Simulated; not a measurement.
# Simulated STM of Cu(100)-(3x1)-Au surface alloy, part 3 of 4

Aim: Tersoff-Hamann images and vacuum spectra of Cu(100)-(3x1)-Au surface alloy.

Plane-wave DFT, PBE-D3(BJ), built-in PAW (the session's first sound run).

So far, work function, upper face (eV): step 2 (relaxing the slab) 4.82; step 3 (images and spectra) 4.79.

### 4. Another functional: hamiltonian.xc = "r2scan"

This step: plane-wave DFT, r2SCAN, built-in PAW; Tersoff-Hamann images, but for the change named below.

The geometry is kept and the functional is r2SCAN; other changes against the main runs: but for the change named below files, cutoff 420 → 500 and no dispersion term, which doesn't act on the electrons.

Input file input.yaml:

```yaml
crystal:
  lattice:
    - [7.6579664403, 0.0, 0.0]
    - [0.0, 2.5526554801, 0.0]
    - [0.0, 0.0, 22.779]
  atoms:
    - { symbol: Cu, position: [0.1666666667, 0.5, 0.373150709] }
    - { symbol: Cu, position: [0.5000000017, 0.5, 0.373150709] }
    - { symbol: Cu, position: [0.8333333317, 0.5, 0.373150709] }
    - { symbol: Cu, position: [1.7e-09, 0.0, 0.4523903595] }
    - { symbol: Cu, position: [0.3333333317, 0.0, 0.4523903595] }
    - { symbol: Cu, position: [0.6666666667, 0.0, 0.4523903595] }
    - { symbol: Cu, position: [0.1666666667, 0.5, 0.5306582565] }
    - { symbol: Cu, position: [0.4985276554, 0.5, 0.5307042117] }
    - { symbol: Cu, position: [0.8348056779, 0.5, 0.5307042117] }
    - { symbol: Cu, position: [0.0067159643, 0.0, 0.6084587038] }
    - { symbol: Cu, position: [0.326617369, 0.0, 0.6084587038] }
    - { symbol: Au, position: [0.6666666667, 0.0, 0.6200717157] }
kpoints:
  mp_grid: { grid: [8, 24, 1] }
hamiltonian:
  xc: r2scan
scf:
  occupations: { method: fermi_dirac, width: 0.05 }
  convergence: { dr2_threshold: 1.0e-09 }
  n_extra_bands: 25
efield:
  axis: 3
  dipole_correction: true
  ramp_position: 0.97
  ramp_width: 0.06
output:
  band_densities: [{ e_range: [-0.7, 0] }, { e_range: [0, 0.7] }]
  write_potential: true
  write_density: true
  volumetric_format: npy
```

Command:

```console
dft run input.yaml --threads 4 --pin off --max-ram 12288MiB --backend cpu --events-out ev --progress --plain --runs-dir out
```

Numbers of over 12 decimals in the logs are rounded to 6 here.

The log of the run:

```text
[...]
Crystal: 12 atoms, lattice volume = 445.287 Å³
Basis set: ecut = 500 eV, 11365 PW (Γ), exchange–correlation on 240×80×720 points (64 copies of the dense FFT grid, shifted against one another)
Bands: 139, of which v1, the nominal top of the filled ones, is band 114 counted from 1 (113 counted from 0)
Symmetry: 4 space group operations
[...]
k-points: 65 of 192
[...]
SCF iter   1: F=—  HF=-86103.379500 eV  |F-HF|=—  |Δ(HF+E_count)|=         —  Δρ=2.42e-2  dr2=1.51e0  dr2_τ=1.93e-2  ethr=1.77e-3  p=-0.024 e·Å  D=-9.67e-3 V/Å  ΔV_dip=0.22 eV  dr2_dipole=1.10e-5  V_vac-E_F(+/−)=4.98/4.76 eV  ⟨swp⟩=7.5  Hψ=38077  notcnv=0  defer=536
[...]
SCF iter  19: F=-86103.169613 eV  HF=-86103.169613 eV  |F-HF|=2.76e-10  |Δ(HF+E_count)|=  2.62e-10  Δρ=1.24e-7  dr2=3.17e-10  dr2_τ=7.03e-13  ethr=1.00e-12  p=-0.025 e·Å  D=-9.97e-3 V/Å  ΔV_dip=0.23 eV  dr2_dipole=7.24e-12  V_vac-E_F(+/−)=4.79/4.57 eV  ⟨swp⟩=6.3  Hψ=21789  notcnv=0
SCF 1 converged in 19 iterations: F = -86103.169613 eV  dr2 = 3.17e-10
[...]
SCF converged after 19 iterations
an eigenvalue changed by more than its tolerance at an iteration that met the thresholds in force, so the SCF went on 2 times, its first undamped step at iteration 16: the last check found none over its tolerance
Free energy (F): -86103.169613 eV
[...]
Internal energy: -86103.137902 eV  (E = F + TS)
E sigma→0 (E₀):  -86103.153758 eV
Entropy (-TS):   -0.031711 eV (-2.643 meV/atom)
Fermi energy:    2.522718 eV
Dipole field:    D = -0.009964 V/Å  (p = -0.024521 e·Å, saw-weighted, corrected)
Work function:   Φ+ = 4.7940 eV   Φ− = 4.5670 eV
[...]
--- Band table (eV; the first three rows and the last of 65) ---
  k-point 0: bands = [... 110 lower, 0.9337, 0.9422, 0.9767, 0.9771, 0.9830, 1.9021, 2.0361, 2.0571, ... 21 higher]
  k-point 1: bands = [... 110 lower, 0.9171, 0.9445, 0.9455, 0.9604, 0.9950, 1.9879, 2.1193, 2.1365, ... 21 higher]
  k-point 2: bands = [... 110 lower, 0.9033, 0.9278, 0.9552, 0.9869, 1.0135, 2.2011, 2.3430, 2.3473, ... 21 higher]
  k-point 64: bands = [... 110 lower, 2.7961, 3.0309, 3.5466, 3.5882, 3.7405, 3.7641, 5.1501, 5.1560, ... 21 higher]
--- Band densities, each state counted as filled ---
  window                                       electrons  max residual (eV)  cut levels
  e_range: [-0.7, 0]                            2.718750             2.7e-6           0
  e_range: [0, 0.7]                             2.729167             3.3e-4           0
```

The job ended after 9.7 min (4 threads of Arm Neoverse V1, shared host; peak memory 5.9 GiB; 38 min of CPU time).

This step gave:

- energy at zero smearing: -86103.1538 eV
- work function, upper face: 4.794 eV
- work function, lower face: 4.567 eV
- dipole along the normal: -0.02452 e·Å
- decay constant at -0.7 V: 1.199 Å⁻¹
- decay constant at +0.7 V: 1.142 Å⁻¹
- step between the vacuum levels: 0.2270 eV

Tip height over the top atom over a1 and a2. Constant current at the density 1.358e-04 e/Å^3, sample bias -0.7 V.

Values in Å, 12 rows by 16 columns, each cell a mean:
```
2.92 2.90 2.89 2.90 2.91 2.93 2.95 2.99 3.06 3.12 3.15 3.15 3.11 3.05 2.99 2.95
2.92 2.90 2.89 2.89 2.90 2.92 2.95 2.99 3.05 3.11 3.15 3.14 3.11 3.04 2.99 2.94
2.92 2.90 2.89 2.89 2.90 2.92 2.94 2.99 3.05 3.11 3.14 3.14 3.10 3.04 2.98 2.94
2.91 2.89 2.88 2.89 2.90 2.91 2.94 2.98 3.04 3.10 3.13 3.13 3.09 3.03 2.97 2.94
2.91 2.89 2.88 2.88 2.89 2.91 2.93 2.97 3.03 3.09 3.13 3.12 3.08 3.03 2.97 2.93
2.91 2.89 2.88 2.88 2.89 2.91 2.93 2.97 3.03 3.09 3.12 3.12 3.08 3.02 2.97 2.93
2.91 2.89 2.88 2.88 2.89 2.91 2.93 2.97 3.03 3.09 3.12 3.12 3.08 3.02 2.97 2.93
2.91 2.89 2.88 2.88 2.90 2.91 2.94 2.98 3.04 3.10 3.13 3.13 3.09 3.03 2.97 2.93
2.91 2.90 2.89 2.89 2.90 2.92 2.94 2.98 3.04 3.10 3.14 3.13 3.09 3.04 2.98 2.94
2.92 2.90 2.89 2.89 2.90 2.92 2.95 2.99 3.05 3.11 3.14 3.14 3.10 3.04 2.98 2.94
2.92 2.90 2.89 2.89 2.91 2.92 2.95 2.99 3.06 3.12 3.15 3.15 3.11 3.05 2.99 2.95
2.92 2.91 2.90 2.90 2.91 2.93 2.95 3.00 3.06 3.12 3.15 3.15 3.11 3.05 2.99 2.95
```
Columns: a1 from 0 to 0.967; rows upwards: a2 from 0 to 0.95.

Tip height over the top atom over a1 and a2. Constant current at the density 2.021e-04 e/Å^3, sample bias +0.7 V.

Ten even steps from '_' (2.86 Å) to '@' (3.17 Å):
```
....______________....::::--++**##%%@@@@@@@@@@%%##**++--::::
....______________....::::--++**##%%@@@@@@@@@@%%##**++--::::
....______________....::::--==**##%%@@@@@@@@@@%%##**==--::::
....______________....::::--==**##%%@@@@@@@@@@%%##**==--::::
....______________....::::--==**##%%%%@@@@@@%%%%##**==--::::
..__________________..::::--==++##%%%%@@@@@@%%%%##++==--::::
..__________________....::--==++**##%%@@@@@@%%##**++==--::..
..__________________....::--==++**##%%@@@@@@%%##**++==--::..
..__________________....::--==++**##%%@@@@@@%%##**++==--::..
..__________________....::--==++**##%%@@@@@@%%##**++==--::..
..__________________....::--==++**##%%@@@@@@%%##**++==--::..
..__________________....::--==++**##%%@@@@@@%%##**++==--::..
..__________________....::--==++**##%%@@@@@@%%##**++==--::..
..__________________..::::--==++##%%%%@@@@@@%%%%##++==--::::
....______________....::::--==**##%%%%@@@@@@%%%%##**==--::::
....______________....::::--==**##%%@@@@@@@@@@%%##**==--::::
....______________....::::--==**##%%@@@@@@@@@@%%##**==--::::
....______________....::::--++**##%%@@@@@@@@@@%%##**++--::::
....______________....::::--++**##%%@@@@@@@@@@%%##**++--::::
....______________....::::--++**##%%@@@@@@@@@@%%##**++--::::
```
Columns: a1 from 0 to 0.967; rows upwards: a2 from 0 to 0.95.

The work function comes to 4.79 eV, +0.00 eV from the first level.

### 5. Another functional: hamiltonian.xc = "lda"

This step: plane-wave DFT, LDA, built-in PAW; Tersoff-Hamann images, but for the change named below.

The geometry is kept and the functional is LDA; other changes against the main runs: but for the change named below files and no dispersion term, which doesn't act on the electrons.

Edit input.yaml of step 4 so:

```diff
@@ -21,3 +21,3 @@
 hamiltonian:
-  xc: r2scan
+  xc: lda
 scf:
```

The log of the run:

```text
[...]
Crystal: 12 atoms, lattice volume = 445.287 Å³
Basis set: ecut = 420 eV, 8745 PW (Γ)
Bands: 139, of which v1, the nominal top of the filled ones, is band 114 counted from 1 (113 counted from 0)
Symmetry: 4 space group operations
[...]
k-points: 65 of 192
[...]
SCF iter   1: F=—  HF=-84973.080856 eV  |F-HF|=—  |Δ(HF+E_count)|=         —  Δρ=1.25e-2  dr2=4.00e-1  ethr=1.77e-3  p=-0.024 e·Å  D=-9.66e-3 V/Å  ΔV_dip=0.22 eV  dr2_dipole=4.06e-4  V_vac-E_F(+/−)=5.02/4.80 eV  ⟨swp⟩=7.7  Hψ=39129  notcnv=0  defer=538
[...]
SCF iter  13: F=-84973.003334 eV  HF=-84973.003334 eV  |F-HF|=9.75e-10  |Δ(HF+E_count)|=  5.68e-10  Δρ=3.51e-7  dr2=5.15e-10  ethr=1.00e-12  p=-0.027 e·Å  D=-1.12e-2 V/Å  ΔV_dip=0.25 eV  dr2_dipole=1.79e-12  V_vac-E_F(+/−)=5.18/4.92 eV  ⟨swp⟩=16.6  Hψ=50525  notcnv=0
SCF 1 converged in 13 iterations: F = -84973.003334 eV  dr2 = 5.15e-10
[...]
SCF converged after 13 iterations
Free energy (F): -84973.003334 eV
[...]
Internal energy: -84972.970135 eV  (E = F + TS)
E sigma→0 (E₀):  -84972.986734 eV
Entropy (-TS):   -0.033199 eV (-2.767 meV/atom)
Fermi energy:    2.193717 eV
Dipole field:    D = -0.011151 V/Å  (p = -0.027441 e·Å, saw-weighted, corrected)
Work function:   Φ+ = 5.1777 eV   Φ− = 4.9237 eV
[...]
--- Band table (eV; the first three rows and the last of 65) ---
  k-point 0: bands = [... 110 lower, 0.7000, 0.7206, 0.7309, 0.7356, 0.7489, 1.5856, 1.7127, 1.7342, ... 21 higher]
  k-point 1: bands = [... 110 lower, 0.6853, 0.6980, 0.7026, 0.7362, 0.7552, 1.6750, 1.7915, 1.8117, ... 21 higher]
  k-point 2: bands = [... 110 lower, 0.6603, 0.7006, 0.7072, 0.7372, 0.7746, 1.8888, 2.0055, 2.0153, ... 21 higher]
  k-point 64: bands = [... 110 lower, 2.4537, 2.6879, 3.2056, 3.2437, 3.3643, 3.4028, 4.6747, 4.6822, ... 21 higher]
--- Band densities, each state counted as filled ---
  window                                       electrons  max residual (eV)  cut levels
  e_range: [-0.7, 0]                            2.781250             3.7e-6           0
  e_range: [0, 0.7]                             2.854167             4.6e-4           0
```

The job ended after 4.1 min (4 threads; peak memory 4.2 GiB).

This step gave:

```
energy at zero smearing        : -84972.9867 eV
work function, upper face      : 5.178 eV
work function, lower face      : 4.924 eV
dipole along the normal        : -0.02744 e·Å
decay constant at -0.7 V       : 1.230 Å⁻¹
decay constant at +0.7 V       : 1.172 Å⁻¹
step between the vacuum levels : 0.2540 eV
```

Tip height over the top atom over a1 and a2. Constant current at the density 1.280e-04 e/Å^3, sample bias -0.7 V.

Values in Å, 12 rows by 16 columns, each cell a mean:
```
2.91 2.89 2.88 2.88 2.90 2.91 2.94 2.99 3.06 3.13 3.17 3.17 3.13 3.05 2.99 2.94
2.91 2.89 2.88 2.88 2.89 2.91 2.94 2.99 3.05 3.12 3.16 3.16 3.12 3.05 2.98 2.94
2.90 2.89 2.87 2.88 2.89 2.90 2.93 2.98 3.05 3.11 3.15 3.15 3.11 3.04 2.98 2.93
2.90 2.88 2.87 2.87 2.88 2.90 2.93 2.97 3.04 3.11 3.15 3.14 3.10 3.03 2.97 2.93
2.89 2.88 2.87 2.87 2.88 2.90 2.92 2.97 3.03 3.10 3.14 3.14 3.10 3.03 2.96 2.92
2.89 2.88 2.87 2.87 2.88 2.89 2.92 2.97 3.03 3.10 3.14 3.13 3.09 3.02 2.96 2.92
2.89 2.88 2.87 2.87 2.88 2.90 2.92 2.97 3.03 3.10 3.14 3.14 3.10 3.03 2.96 2.92
2.90 2.88 2.87 2.87 2.88 2.90 2.92 2.97 3.04 3.10 3.14 3.14 3.10 3.03 2.97 2.92
2.90 2.89 2.87 2.87 2.89 2.90 2.93 2.98 3.04 3.11 3.15 3.15 3.11 3.04 2.97 2.93
2.91 2.89 2.88 2.88 2.89 2.91 2.94 2.98 3.05 3.12 3.16 3.16 3.12 3.04 2.98 2.93
2.91 2.89 2.88 2.88 2.90 2.91 2.94 2.99 3.06 3.13 3.17 3.16 3.12 3.05 2.99 2.94
2.91 2.89 2.88 2.88 2.90 2.91 2.94 2.99 3.06 3.13 3.17 3.17 3.13 3.05 2.99 2.94
```
Columns: a1 from 0 to 0.963; rows upwards: a2 from 0 to 0.944.

Tip height over the top atom over a1 and a2. Constant current at the density 2.017e-04 e/Å^3, sample bias +0.7 V.

Ten even steps from '0' (2.84 Å) to '9' (3.18 Å):
```
110000001123456899999865432
110000001123456899999865432
110000001123456889998865432
110000001123456789998765432
110000001123456789998765432
100000000122456789998765422
100000000122356789998765322
100000000122356789998765322
100000000122356789998765322
100000000122356789998765322
100000000122356789998765322
100000000122456789998765422
110000001123456789998765432
110000001123456789998765432
110000001123456889998865432
110000001123456899999865432
110000001123456899999865432
110000001123457899999875432
```
Columns: a1 from 0 to 0.963; rows upwards: a2 from 0 to 0.944.

The work function comes to 5.18 eV, +0.39 eV from the first level.

### 6. A changed input

This step: plane-wave DFT, PBE-D3(BJ), built-in PAW; Tersoff-Hamann images.

A run with a changed input: it repeats the earlier run that gave the images with kpoints.mp_grid.grid from [8, 24, 1] to [2, 6, 1]; its output block differs too.

Edit input.yaml of step 5 so:

```diff
@@ -19,5 +19,6 @@
 kpoints:
-  mp_grid: { grid: [8, 24, 1] }
+  mp_grid: { grid: [2, 6, 1] }
 hamiltonian:
-  xc: lda
+  xc: pbe
+  dispersion: d3bj
 scf:
```

The log of the run:

```text
[...]
Crystal: 12 atoms, lattice volume = 445.287 Å³
Basis set: ecut = 420 eV, 8745 PW (Γ)
Bands: 139, of which v1, the nominal top of the filled ones, is band 114 counted from 1 (113 counted from 0)
Symmetry: 4 space group operations
[...]
k-points: 8 of 12
[...]
SCF iter   1: F=—  HF=-86027.707298 eV  |F-HF|=—  |Δ(HF+E_count)|=         —  Δρ=2.45e-3  dr2=1.14e-1  ethr=1.77e-3  p=-0.024 e·Å  D=-9.66e-3 V/Å  ΔV_dip=0.22 eV  dr2_dipole=1.23e-3  V_vac-E_F(+/−)=4.47/4.25 eV  ⟨swp⟩=7.5  Hψ=4786  notcnv=0  defer=49
[...]
SCF iter  15: F=-86027.708510 eV  HF=-86027.708510 eV  |F-HF|=2.91e-9  |Δ(HF+E_count)|=   6.65e-9  Δρ=3.52e-7  dr2=5.83e-10  ethr=1.00e-12  p=-0.028 e·Å  D=-1.13e-2 V/Å  ΔV_dip=0.26 eV  dr2_dipole=9.95e-12  V_vac-E_F(+/−)=4.58/4.33 eV  ⟨swp⟩=15.9  Hψ=5814  notcnv=0
SCF 1 converged in 15 iterations: F = -86027.708510 eV  dr2 = 5.83e-10
[...]
SCF converged after 15 iterations
Free energy (F): -86027.708510 eV
[...]
Internal energy: -86027.648016 eV  (E = F + TS)
E sigma→0 (E₀):  -86027.678263 eV
Entropy (-TS):   -0.060494 eV (-5.041 meV/atom)
Fermi energy:    2.792175 eV
Dipole field:    D = -0.011266 V/Å  (p = -0.027724 e·Å, saw-weighted, corrected)
Work function:   Φ+ = 4.5825 eV   Φ− = 4.3258 eV
[...]
--- Band table (eV; the first three rows and the last of 8) ---
  k-point 0: bands = [... 110 lower, 1.1077, 1.1281, 1.1385, 1.1490, 1.1551, 1.9967, 2.1240, 2.1425, ... 21 higher]
  k-point 1: bands = [... 110 lower, 1.1101, 1.1151, 1.1710, 1.4267, 1.5203, 2.8979, 3.0505, 3.0811, ... 21 higher]
  k-point 2: bands = [... 110 lower, 1.3238, 1.4421, 2.0774, 2.7043, 2.9164, 4.6522, 4.7931, 4.9281, ... 21 higher]
  k-point 7: bands = [... 110 lower, 2.8567, 3.0884, 3.6164, 3.6634, 3.7937, 3.7980, 5.0989, 5.1052, ... 21 higher]
--- Band densities, each state counted as filled ---
  window                                       electrons  max residual (eV)  cut levels
  e_range: [-0.7, 0]                            2.000000             1.9e-6           0
  e_range: [0, 0.7]                             3.666667             8.8e-6           0
```

It took 25 s on 4 threads; peak memory 1.6 GiB.

| quantity | this run | earlier run | difference |
| --- | --- | --- | --- |
| work function, upper face (eV) | 4.582 | 4.790 | -0.21 |
| work function, lower face (eV) | 4.326 | 4.566 | -0.24 |
| dipole along the normal (e·Å) | -0.02772 | -0.02427 | -0.0035 |
| decay constant at -0.7 V (Å⁻¹) | 1.193 | 1.175 | 0.019 |
| corrugation at -0.7 V, setpoint from 3 Å (Å) | 0.3912 | 0.3176 | 0.074 |
| decay constant at +0.7 V (Å⁻¹) | 1.116 | 1.115 | 7.8e-4 |
| corrugation at +0.7 V, setpoint from 3 Å (Å) | 0.2913 | 0.3442 | -0.053 |

What moves beyond 0.01 in its unit (for the dipole 0.5 % and 5e-5 e·Å, for corrugations under 0.1 Å a tenth of their size): dipole along the normal (-0.00346 e·Å), work function, lower face (-0.24 eV), work function, upper face (-0.208 eV), corrugation at -0.7 V, setpoint from 3 Å (+0.0736 Å) and corrugation at +0.7 V, setpoint from 3 Å (-0.0529 Å), among others.

The change shows in the results, which are not taken further.

(Continued in part 4 of 4.)

[Logs are printed without paths, hosts, clocks, repeated set-up lines and the standing remarks that a program may print on its own settings, such as how far it seeks lower states.]

[Hosts, paths, dates, database ids (printed as entryN), source tags and the programs' standing remarks are cut or masked in the printed files.]
